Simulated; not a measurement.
Planning a run of the program on PtSSe/PtSSe (1T multilayer). The input:

```yaml
crystal:
  lattice:
    - [3.6212747988, 0.0, 0.0]
    - [-1.8106373994, 3.1361159698, 0.0]
    - [0.0, 0.0, 37.5]
  atoms:
    - { symbol: Pt, position: [0.0, 0.0, 0.4401259127] }
    - { symbol: S, position: [0.3333333333, 0.6666666667, 0.4712004562] }
    - { symbol: Se, position: [0.6666666667, 0.3333333333, 0.4048897568] }
    - { symbol: Pt, position: [0.0, 0.0, 0.5635511415] }
    - { symbol: S, position: [0.3333333333, 0.6666666667, 0.5951102432] }
    - { symbol: Se, position: [0.6666666667, 0.3333333333, 0.5292651215] }
  periodic: [true, true, false]
kpoints:
  mp_grid: { grid: [6, 6, 1] }
  band_path:
    path:
      - [0.0, 0.0, 0.0]
      - [0.5, 0.0, 0.0]
      - [0.3333333333, 0.3333333333, 0.0]
      - [0.0666666667, 0.0666666667, 0.0]
      - [0.1, 0.1, 0.0]
    npoints: 1
hamiltonian:
  xc: hse06
  pseudopotentials: { kind: paw, paw: { folder: soft_1 } }
scf:
  occupations: { method: fixed }
  n_extra_bands: 6
output:
  eigenvalues: true
```

```sh
dft run input.yaml --threads 4 --pin off --max-ram 17510MiB --backend cpu --events-out ev --progress --plain --runs-dir out
```

Q: Estimate wall time and host memory on 4 threads of Arm Neoverse V2, shared host.

It took 3.1 min; on shared hardware allow 93 s to 6.2 min. Peak host memory was 7.1 GiB. The sizes that set the cost: 8225 plane waves a state, 7 irreducible k points and 31 SCF cycles.

Exact exchange couples every pair of k points and filled bands, so it costs far more than a semilocal run.

[Paths, hosts, dates, memory and timing lines, banners, echoed tables and standing remarks are left out of the program output.]

[Logs are printed without paths, hosts, clocks, repeated set-up lines and the standing remarks that a program may print on its own settings, such as how far it seeks lower states.]

[Runs of the session that timed out or met a known fault of the program may be left out.]

[Cells called generated may have been cut or substituted from an entry of the Crystallography Open Database or the Materials Project.]

[Hosts, paths, dates, database ids (printed as entryN), source tags and the programs' standing remarks are cut or masked in the printed files.]
